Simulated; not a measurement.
# Band gap of PtSeS (1T monolayer) from density functionals to GW

What gap does each level of theory give for PtSeS (1T monolayer), and in what time?

Calculated with an electronic-structure code; density functionals, hybrids and G0W0, plane waves, PAW.

### Step 1. Set-up

The cell holds 3 atoms: 1 Pt, 1 S and 1 Se. Its edges and angles: a = 3.587 Å, b = 3.587 Å, c = 28.300 Å, α = 90.0°, β = 90.0°, γ = 120.0°. Vacuum lies along c.

The structure was relaxed with PBEsol-D3(BJ). The runs that relaxed it are not among those shown. Spin-orbit coupling is left out unless a step names it. The default PAW set here is soft_2. Its files were made with PBE. The Coulomb interaction is cut off across the vacuum.

### Step 2. PBEsol on the 6×6×1 mesh

Levels along a band path and on the mesh show where this functional puts the band edges.

This step: DFT, PBEsol, plane waves, PAW.

input.yaml

```yaml
crystal:
  lattice:
    - [3.5869349981, 0.0, 0.0]
    - [-1.793467499, 3.10637683, 0.0]
    - [0.0, 0.0, 28.3]
  atoms:
    - { symbol: Pt, position: [0.0, 0.0, 0.5024055174] }
    - { symbol: S, position: [0.3333333333, 0.6666666667, 0.5449548466] }
    - { symbol: Se, position: [0.6666666667, 0.3333333333, 0.4550451534] }
  periodic: [true, true, false]
kpoints:
  mp_grid: { grid: [6, 6, 1] }
  band_path:
    path:
      - [0, 0, 0]
      - [0.5, 0, 0]
      - [0.3333333333333, 0.3333333333333, 0]
      - [0, 0, 0]
    npoints: 10
hamiltonian:
  xc: pbesol
scf:
  occupations: { method: fermi_dirac, width: 0.02 }
  n_extra_bands: 5
output:
  eigenvalues: true
  write_density: true
  write_potential: true
  elf: true
  volumetric_format: npy
```

Started as:

```console
$ dft run input.yaml --threads 4 --pin off --max-ram 17510MiB --backend cpu --events-out ev --progress --plain --runs-dir out
```

Numbers of over 12 decimals in the logs are rounded to 6 here.

What it wrote:

```text
scf.n_extra_bands = 5 over 20 filled bands (N_el = 40.0): the run solves 25 bands
Engine: dft, aarch64-unknown-linux-gnu
Pseudopotentials: kind: paw
Pseudopotential: Pt, paw, valence charge 18, recommended cutoff 420 eV (normal), Pt.paw
Pseudopotential: S, paw, valence charge 6, recommended cutoff 420 eV (normal), S.paw
Pseudopotential: Se, paw, valence charge 16, recommended cutoff 420 eV (normal), Se.paw
Functional definition: PBEsol
  exchange = pbesol_x
  correlation = pbesol_c
Crystal: 3 atoms, lattice volume = 315.329 Å³
Basis set: ecut = 420 eV, 6065 PW (Γ)
Bands: 25, of which v1, the nominal top of the filled ones, is band 20 counted from 1 (19 counted from 0)
Symmetry: 6 space group operations
Space group: P3m1 (ITA 156), of the structure as read, at distance tolerance 6.8e-5 Å
k-points: 7 of 36 (time reversal used)
Non-local potential: Pt, projectors of the file, l = 0: 3, l = 1: 2, l = 2: 2, l = 3: 1
Non-local potential: S, projectors of the file, l = 0: 2, l = 1: 2, l = 2: 2
Non-local potential: Se, projectors of the file, l = 0: 2, l = 1: 2, l = 2: 3, l = 3: 1
PAW form: soft (Blöchl's): semilocal exchange-correlation on the pseudo side does not see the compensation charge
PAW frozen core: Pt, regenerated for the run's functional, and the local potential with it (the file was generated under x = pbe(κ = 0.804, μ = 0.219515), c = pbe(β = 0.066725))
PAW frozen core: S, regenerated for the run's functional, and the local potential with it (the file was generated under x = pbe(κ = 0.804, μ = 0.219515), c = pbe(β = 0.066725))
PAW frozen core: Se, regenerated for the run's functional, and the local potential with it (the file was generated under x = pbe(κ = 0.804, μ = 0.219515), c = pbe(β = 0.066725))
PAW one-centre angular grid: Pt, 590 points (default); XC on 64 Gauss nodes
PAW one-centre angular grid: S, 110 points (default); XC on 64 Gauss nodes
PAW one-centre angular grid: Se, 590 points (default); XC on 64 Gauss nodes
Initial density: superposition of atomic densities (neutral atoms: chi_scale 0, normalization atom), corrected by the library's trained network
Initial wavefunctions: pseudopotential atomic-orbital guess
Functional: x = pbesol(κ = 0.804, μ = 0.123457), c = pbesol(β = 0.046)
SCF iter   1: F=—  HF=-18694.024257 eV  |F-HF|=—  |Δ(HF+E_count)|=         —  Δρ=1.79e-3  dr2=1.45e-2  ethr=1.77e-3  ⟨swp⟩=14.9  Hψ=1381  notcnv=0
preconditioner: auto → none  [insulator: Δε(μ)=1.695 eV  Ē_g=9.834 eV  σ=0.020 eV  W_gap=1.00  n_scr=16 (ndim 8)  ℏωp=9.8 eV  f_vac=0.781  D(μ)=0.00/eV (n_scr^D=0)  ε∞_Penn≈2.0]
SCF iter   2: F=—  HF=-18694.031288 eV  |F-HF|=—  |Δ(HF+E_count)|=   7.03e-3  Δρ=1.86e-3  dr2=1.06e-1  ethr=3.64e-5  ⟨swp⟩=4.7  Hψ=505  notcnv=0  defer=7
SCF iter   3: F=—  HF=-18694.028749 eV  |F-HF|=—  |Δ(HF+E_count)|=   2.54e-3  Δρ=1.61e-3  dr2=7.71e-2  ethr=3.64e-5  ⟨swp⟩=5.4  Hψ=404  notcnv=0  defer=7
SCF iter   4: F=—  HF=-18694.024198 eV  |F-HF|=—  |Δ(HF+E_count)|=   4.55e-3  Δρ=9.12e-4  dr2=2.29e-2  ethr=3.64e-5  ⟨swp⟩=4.0  Hψ=238  notcnv=0  defer=7
SCF iter   5: F=—  HF=-18694.022613 eV  |F-HF|=—  |Δ(HF+E_count)|=   1.58e-3  Δρ=2.84e-4  dr2=1.03e-3  ethr=3.64e-5  ⟨swp⟩=3.1  Hψ=250  notcnv=0  defer=7
SCF iter   6: F=—  HF=-18694.022762 eV  |F-HF|=—  |Δ(HF+E_count)|=   1.49e-4  Δρ=8.88e-5  dr2=4.40e-5  ethr=2.57e-6  ⟨swp⟩=3.0  Hψ=303  notcnv=0  defer=7
SCF iter   7: F=—  HF=-18694.022855 eV  |F-HF|=—  |Δ(HF+E_count)|=   9.31e-5  Δρ=4.53e-5  dr2=1.04e-5  ethr=1.10e-7  ⟨swp⟩=3.4  Hψ=351  notcnv=0  defer=7
SCF iter   8: F=—  HF=-18694.022855 eV  |F-HF|=—  |Δ(HF+E_count)|=   7.71e-8  Δρ=1.57e-5  dr2=1.18e-6  ethr=2.61e-8  ⟨swp⟩=3.0  Hψ=333  notcnv=0  defer=7
SCF iter   9: F=—  HF=-18694.022855 eV  |F-HF|=—  |Δ(HF+E_count)|=   2.05e-7  Δρ=5.79e-6  dr2=2.82e-7  ethr=2.95e-9  ⟨swp⟩=3.0  Hψ=312  notcnv=0  defer=7
SCF iter  10: F=-18694.022855 eV  HF=-18694.022855 eV  |F-HF|=3.33e-9  |Δ(HF+E_count)|=   4.49e-8  Δρ=8.67e-7  dr2=4.61e-9  ethr=2.50e-10  ⟨swp⟩=13.7  Hψ=649  notcnv=0
SCF 1 converged in 10 iterations: F = -18694.022855 eV  dr2 = 4.61e-9
[...]
NSCF: frozen V_eff on 31 k-points
WARN: The output density's exchange-correlation potential varies sharply where the density is thin. Do not read a vacuum level from v_tot or v_xc, or from such a field of the output density. On a cell that repeats whose density bears no net charge and no dipole along the vacuum's axis use v_es (v_loc + v_h of the components); under efield.dipole_correction with no amplitude use v_es + v_field, which holds any externa [...]
SCF converged after 10 iterations
Free energy (F): -18694.022855 eV
Harris-Foulkes:  -18694.022855 eV  (|F-HF|=3.33e-9)
Internal energy: -18694.022855 eV  (E = F + TS)
E sigma→0 (E₀):  -18694.022855 eV
Fermi energy:    -5.126774 eV
--- Per-component energies (eV) ---
  E_band       = -1335.003371
  E_kinetic    = 863.092287
  E_local      = -81204.079321  (includes V_loc(G=0)·N_el)
  E_nonlocal   = -361.578595
  E_hartree    = 39967.159935
  E_xc         = -459.780197
  E_vxc        = -487.817165  (∫ρ·V_xc dr)
  E_paw        = -11768.507351  (= ΣΔE_a)
  E_vpaw       = -78.941346  (= ΣTr[D̂ρ^β])
  E_aug_tail   = -0.000409  (compensation charges beyond the density's cutoff)
  E_ewald      = 34268.313415
  E_core_change = 1.357381  (= ΣΔE_core)
  E_smearing   = -0.000000  (= −TS)
  E_closure    = -0.000000  (closes the sum)
  Σ components = -18694.022855   (vs F -18694.022855, Δ=0.00e0)
--- Band table (eV; the first three rows and the last of 7) ---
  k-point 0: bands = [... 16 lower, -7.2511, -6.6264, -6.0968, -6.0968, -2.7765, -2.7765, -1.1237 (-1.1245°), -0.3912, ... 1 higher]
  k-point 1: bands = [... 16 lower, -7.9381, -6.4587, -6.1028, -5.9923, -4.1432, -3.1432, -0.4661 (-0.4691°), 0.2781, ... 1 higher]
  k-point 2: bands = [... 16 lower, -8.3344, -7.3792, -6.8532, -6.5364, -3.9943, -3.1983, -0.6759, 0.8178, ... 1 higher]
  k-point 6: bands = [... 16 lower, -8.7907, -8.2828, -7.0216, -6.7440, -4.2943, -3.7666, 0.4710, 2.4636, ... 1 higher]
  ° read free of the cell's end (the report's vacuum.weakly_bound_levels)
```

Wall time 8.1 s (4 threads of Arm Neoverse N1, shared host); peak memory 0.56 GiB.

Numbers from this step:

```yaml
filled_bands: 20
gap: 1.557 eV
valence_top_at: k = (0.133, 0.133, 0.000)
conduction_bottom_at: k = (0.250, 0.000, 0.000)
least_direct_gap: 1.674 eV
cell_height: 28.3 Å
thickness_between_outer_atoms: 2.544 Å
ionisation_potential_top_face: 6.334 eV
electron_affinity_top_face: 4.777 eV
```

Over mesh and path the gap is 1.557 eV, from k = (0.133, 0.133, 0.000) to k = (0.250, 0.000, 0.000). The least direct gap found is 1.674 eV, at k = (0.200, 0.000, 0.000). On the 6×6×1 mesh alone the same run gives 1.698 eV, so that mesh misses an edge of PBEsol: 1.698 − 1.557 = +0.141 eV. The program's warnings for this run: xc potential rough in thin density.

### Step 3. PBEsol+SOC on the 6×6×1 mesh

This run has two-component orbitals with spin-orbit coupling.

This step: DFT, PBEsol with spin-orbit coupling, plane waves, PAW.

input.yaml, the sections that differ from step 2:

```yaml
kpoints:
  mp_grid: { grid: [6, 6, 1] }
  band_path:
    path:
      - [0.0, 0.0, 0.0]
      - [0.5, 0.0, 0.0]
      - [0.3333333333, 0.3333333333, 0.0]
      - [0.1333333333, 0.1333333333, 0.0]
      - [0.25, 0.0, 0.0]
      - [0.2, 0.0, 0.0]
    npoints: 1
scf:
  occupations: { method: fixed }
  n_extra_bands: 10
magnetization:
  noncollinear: true
  spin_orbit: true
output:
  eigenvalues: true
# crystal, hamiltonian: as in step 2
```

What it wrote:

```text
[...]
non-collinear run that drives no moment, with spin-orbit: no starting moment large enough to seed its density (crystal.atoms[].spin), no starting occupations that ask for one, no magnetisation constraint and no magnetic field, so the semilocal B_xc is pinned to zero
Crystal: 3 atoms, lattice volume = 315.329 Å³
Basis set: ecut = 420 eV, 6065 PW (Γ)
Bands: 50, of which v1, the nominal top of the filled ones, is band 40 counted from 1 (39 counted from 0)
Symmetry: 6 space group operations + 6 with time reversal
[...]
k-points: 7 of 36 (time reversal used)
Projection manifold: j_resolved (fully-relativistic pseudo-atomic orbitals)
[...]
Magnetization: |M| = 0.0000 μB,  M = (+0.0000, +0.0000, +0.0000) μB
Absolute magnetization: 0.0000 μB (∫|m|)
  site 0: m = (+0.0000, +0.0000, +0.0000) μB, |m| = 0.0000 μB  (R = 0.99 Å)
  site 1: m = (+0.0000, +0.0000, +0.0000) μB, |m| = 0.0000 μB  (R = 0.99 Å)
  site 2: m = (+0.0000, +0.0000, +0.0000) μB, |m| = 0.0000 μB  (R = 1.02 Å)
Free energy (F): -18728.141741 eV
[...]
Internal energy: -18728.141741 eV  (E = F + TS)
E sigma→0 (E₀):  -18728.141741 eV
Fermi energy:    -5.859216 eV
[...]
--- Band table (eV; the first three rows and the last of 7) ---
  k-point 0: bands = [... 36 lower, -6.2599, -6.2599, -5.9528, -5.9528, -2.8439, -2.8439, -2.7051, -2.7051, ... 6 higher]
  k-point 1: bands = [... 36 lower, -6.2724, -6.1047, -5.9162, -5.8683, -4.1487, -4.1156, -3.1418, -3.1323, ... 6 higher]
  k-point 2: bands = [... 36 lower, -6.9475, -6.8450, -6.4872, -6.3712, -3.9910, -3.9543, -3.1959, -3.1898, ... 6 higher]
  k-point 6: bands = [... 36 lower, -7.0832, -6.9258, -6.8234, -6.6240, -4.2777, -4.2745, -3.7997, -3.6934, ... 6 higher]
  ° read free of the cell's end (the report's vacuum.weakly_bound_levels)
[key lines of the parts left out:]
SCF converged after 11 iterations
```

It took 27 s on 4 threads; peak memory 1.4 GiB; 1.7 min of CPU time.

This step gave:

```yaml
gap: 1.401 eV
valence_top_at: k = (0.133, 0.133, 0.000)
conduction_bottom_at: k = (0.250, 0.000, 0.000)
least_direct_gap: 1.528 eV
cell_height: 28.3 Å
thickness_between_outer_atoms: 2.544 Å
ionisation_potential_top_face: 6.186 eV
electron_affinity_top_face: 4.784 eV
```

Over mesh and listed points the gap is 1.401 eV, from k = (0.133, 0.133, 0.000) to k = (0.250, 0.000, 0.000). The least direct gap found is 1.528 eV, at k = (0.200, 0.000, 0.000). On the 6×6×1 mesh alone the same run gives 1.582 eV, so that mesh misses an edge of PBEsol+SOC: 1.582 − 1.401 = +0.181 eV. PBEsol+SOC against PBEsol: 1.401 − 1.557 = −0.156 eV, with the same mesh, set of files (read in its fully relativistic form for the spin-orbit run) and cutoff, and both edges at the same k points. The spin-orbit run sees mesh and listed points alone, so its gap is an upper bound: the coupling can move an edge off these points, the more so as this crystal has no centre of inversion, and the change over the zone, its sign included where it is small, is not known.

### Step 4. HSE06 on the 6×6×1 mesh

HSE06 mixes in a quarter of exact exchange at short range.

This step: DFT, HSE06, plane waves, PAW.

Edit input.yaml of step 3 so:

```diff
@@ -22,9 +22,6 @@
 hamiltonian:
-  xc: pbesol
+  xc: hse06
 scf:
   occupations: { method: fixed }
-  n_extra_bands: 10
-magnetization:
-  noncollinear: true
-  spin_orbit: true
+  n_extra_bands: 5
 output:
```

What it wrote:

```text
[...]
davidson cushion auto → on  (no smearing: the cushion is to keep the highest requested band from converging to the state above it; pin scf.eigensolver.cushion to override)
Crystal: 3 atoms, lattice volume = 315.329 Å³
Basis set: ecut = 420 eV, 6065 PW (Γ)
Bands: 25, of which v1, the nominal top of the filled ones, is band 20 counted from 1 (19 counted from 0)
Symmetry: 6 space group operations
[...]
k-points: 7 of 36 (time reversal used)
[...]
k-point 0: bands = [... 16 lower, -8.1413, -7.1940, -6.5651, -6.5651, -2.4981, -2.4981, -0.9573, -0.1470, ... 1 higher]
  k-point 1: bands = [... 16 lower, -8.8492, -7.0481, -6.6672, -6.6310, -3.9349, -2.8543, -0.3969, 0.3914, ... 1 higher]
  k-point 2: bands = [... 16 lower, -9.3340, -8.1702, -7.5722, -7.2332, -3.7700, -2.8962, -0.1812, 0.9750, ... 1 higher]
  k-point 6: bands = [... 16 lower, -10.0389, -9.0534, -7.9658, -7.6935, -4.0555, -3.4600, 1.0962, 2.8811, ... 1 higher]
  the weakly bound empty levels are not read free of the cell's end (exact_exchange)
[key lines of the parts left out:]
Free energy (F): -18899.515572 eV
Fermi energy:    -6.565078 eV
```

Elapsed: 2.9 min, on 4 threads; peak memory 4.3 GiB.

This step gave:

```yaml
gap: 2.350 eV
valence_top_at: Γ
conduction_bottom_at: k = (0.250, 0.000, 0.000)
least_direct_gap: 2.507 eV
ionisation_potential_top_face: 6.954 eV
electron_affinity_top_face: 4.605 eV
exact_exchange_fraction: 0.25
```

Over mesh and listed points the gap is 2.350 eV, from k = Γ to k = (0.250, 0.000, 0.000). The least direct gap found is 2.507 eV, at k = (0.200, 0.000, 0.000). On the 6×6×1 mesh alone the same run gives 2.510 eV, so that mesh misses an edge of HSE06: 2.510 − 2.350 = +0.160 eV. HSE06 against PBEsol: 2.350 − 1.557 = +0.793 eV. Mesh, set of files and cutoff are the same, but the valence top lies at another k point, so this need not be the shift of one pair of states.

### Step 5. G0W0@PBEsol, 6×6×1 mesh, 465 empty bands, screening to 75 eV

G0W0 replaces the xc potential by a self-energy built once from the orbitals of the start. Levels are corrected in the window of bands that the input names, at points of the mesh.

This step: G0W0 on PBEsol, plane waves, PAW.

input.yaml

```yaml
crystal:
  lattice:
    - [3.5869349981, 0.0, 0.0]
    - [-1.793467499, 3.10637683, 0.0]
    - [0.0, 0.0, 28.3]
  atoms:
    - { symbol: Pt, position: [0.0, 0.0, 0.5024055174] }
    - { symbol: S, position: [0.3333333333, 0.6666666667, 0.5449548466] }
    - { symbol: Se, position: [0.6666666667, 0.3333333333, 0.4550451534] }
  periodic: [true, true, false]
kpoints:
  mp_grid: { grid: [6, 6, 1] }
hamiltonian:
  xc: pbesol
scf:
  occupations: { method: fixed }
  convergence: { dr2_threshold: 1.0e-10 }
gw:
  n_empty_bands: 465
  ecut_chi: 75.0
  qp_bands: [v2, c2]
  qp_kpoints: band_edges
  screening: { model: contour_deformation }
```

What it wrote:

```text
[...]
Crystal: 3 atoms, lattice volume = 315.329 Å³
Basis set: ecut = 420 eV, 6065 PW (Γ)
Bands: 24, of which v1, the nominal top of the filled ones, is band 20 counted from 1 (19 counted from 0)
Symmetry: 6 space group operations
[...]
k-points: 7 of 36 (time reversal used)
[...]
1    22     -3.1432   -16.2928    -3.2064   -20.1706  0.6966    -2.4379    -2.4719  root
[...]
6    19     -7.0216   -25.4150     3.3806   -21.7180  0.6988    -7.3426    -7.3380  root
     6    20     -6.7440   -25.4829     3.4359   -21.7378  0.6935    -7.0577    -7.0531  root
     6    21     -4.2944   -15.8900    -2.9569   -19.4936  0.7182    -3.6310    -3.6477  root
     6    22     -3.7667   -16.0250    -3.1820   -19.8907  0.7131    -3.0616    -3.0830  root
[key lines of the parts left out:]
SCF converged after 13 iterations
Free energy (F): -18694.022855 eV
Fermi energy:    -5.992345 eV
```

Wall time 8 min (4 threads); peak memory 4.7 GiB; 31 min of CPU time.

Numbers from this step:

| Property | Result |
| --- | --- |
| bands summed | 485 |
| plane waves in the screening matrix | 501 |
| G0W0 gap over the corrected points | 2.666 eV |
| k of the valence top | 0, 0.1667, 0 |
| k of the conduction bottom | 0.3333, 0.3333, 0 |
| starting gap on the mesh | 1.698 eV |
| Z at the valence top | 0.7068 |
| Z at the conduction bottom | 0.7182 |
| least direct G0W0 gap over the corrected points | 2.813 eV |

Over 6 of 7 irreducible mesh points the G0W0 gap is 2.666 eV, from k = (0.000, 0.167, 0.000) to k = (0.333, 0.333, 0.000). The PBEsol gap of this run on the mesh is 1.698 eV. The two states that bound the G0W0 gap lie that far apart at the start, so the correction of the gap is 2.666 − 1.698 = +0.968 eV.

### Step 6. The ladder

Each gap is the least one over the points named; times are wall times on shared hosts, not benchmarks. A G0W0 time includes the run's own self-consistent start. Runs with listed points see these and the mesh alone, so an edge that moves elsewhere is missed. Rows marked * are further runs, not shown as steps, whose inputs differ from the G0W0 step on the same start in the columns given; solver thresholds can differ too.

| level | mesh | files, cutoff | bands summed, screening | points | gap (eV) | valence top | conduction bottom | least direct gap (eV) | time |
| --- | --- | --- | --- | --- | --- | --- | --- | --- | --- |
| PBEsol | 6×6×1 | soft_2 PAW, 420 eV | - | mesh and path | 1.557 | (0.133, 0.133, 0.000) | (0.250, 0.000, 0.000) | 1.674 | 8.1 s |
| PBEsol+SOC | 6×6×1 | soft_2 PAW, 420 eV | - | mesh and listed points | 1.401 | (0.133, 0.133, 0.000) | (0.250, 0.000, 0.000) | 1.528 | 27 s |
| HSE06 | 6×6×1 | soft_2 PAW, 420 eV | - | mesh and listed points | 2.350 | Γ | (0.250, 0.000, 0.000) | 2.507 | 2.9 min |
| G0W0@PBEsol* | 6×6×1 | soft_2 PAW, 420 eV | 207, 41 eV | 6 of 7 irreducible mesh points | 2.634 | (0.167, 0.167, 0.000) | (0.333, 0.333, 0.000) | 2.782 | 94 s |
| G0W0@PBEsol | 6×6×1 | soft_2 PAW, 420 eV | 485, 75 eV | 6 of 7 irreducible mesh points | 2.666 | (0.000, 0.167, 0.000) | (0.333, 0.333, 0.000) | 2.813 | 8 min |

### Step 7. What came out

| Property | Result |
| --- | --- |
| PBEsol, over mesh and path | 1.557 eV |
| PBEsol+SOC, over mesh and listed points | 1.401 eV |
| HSE06, over mesh and listed points | 2.350 eV |
| G0W0@PBEsol (485 bands, 6×6×1), over 6 of 7 irreducible mesh points | 2.666 eV |
| known limits | finite bands, screening cutoff and k mesh; no spin-orbit coupling in G0W0; no spin polarisation |

What this shows: The rows run from 1.401 eV (PBEsol+SOC) to 2.666 eV (G0W0@PBEsol (485 bands, 6×6×1)). They differ in bands and screening cutoff of G0W0 and the points over which the gap was sought as well as in level, so only pairs that share these are like for like. PBEsol+SOC against PBEsol: 1.401 − 1.557 = −0.156 eV, with the same mesh, set of files (read in its fully relativistic form for the spin-orbit run) and cutoff, and both edges at the same k points. The spin-orbit run sees mesh and listed points alone, so its gap is an upper bound: the coupling can move an edge off these points, the more so as this crystal has no centre of inversion, and the change over the zone, its sign included where it is small, is not known. G0W0@PBEsol (485 bands, 6×6×1) moves the gap of its own start on the mesh by 2.666 − 1.698 = +0.968 eV, between the same two levels. Over mesh and path, PBEsol puts the valence top at k = (0.133, 0.133, 0.000) and conduction bottom at k = (0.250, 0.000, 0.000), where no G0W0 correction was computed. The G0W0 gap over the whole zone is therefore not known from this run; at its settings it can only be equal to or under the 2.666 eV found, and no correction is carried over from another point. For the start itself the gap is 1.557 eV over mesh and path and 1.698 eV on the mesh of the G0W0 run. What spin-orbit coupling does to the G0W0 levels was not computed, so no sum with the G0W0 gap is formed. For G0W0@PBEsol: from 207 bands and 41 eV to 485 bands and 75 eV the gap moves by 2.666 − 2.634 = +0.032 eV; bands and screening cutoff rise together, so their parts are not told apart. The states that bound the gap change along the series, so no limit is drawn and it is not known. The G0W0 runs are scalar-relativistic. The runs have no spin polarisation, and the cell holds Pt; whether a magnetic state lies lower is not shown here. Where d states form a band edge, one-shot GW is known to depend on its start; the orbital character of the edges was not analysed here. No pair of G0W0 runs that differ in the mesh alone is shown (6×6×1 is a supercell whose nearest images lie 22 Å apart), so the error from the mesh is not known here. G0W0 is shown with one set of atomic data (soft_2 PAW), so the error from the files is not known here.

[Paths, hosts, dates, memory and timing lines, banners, echoed tables and standing remarks are left out of the program output.]

[Logs are printed without paths, hosts, clocks, repeated set-up lines and the standing remarks that a program may print on its own settings, such as how far it seeks lower states.]

[Runs of the session that timed out or met a known fault of the program may be left out.]

[Cells called generated may have been cut or substituted from an entry of the Crystallography Open Database or the Materials Project.]

[Hosts, paths, dates, database ids (printed as entryN), source tags and the programs' standing remarks are cut or masked in the printed files.]
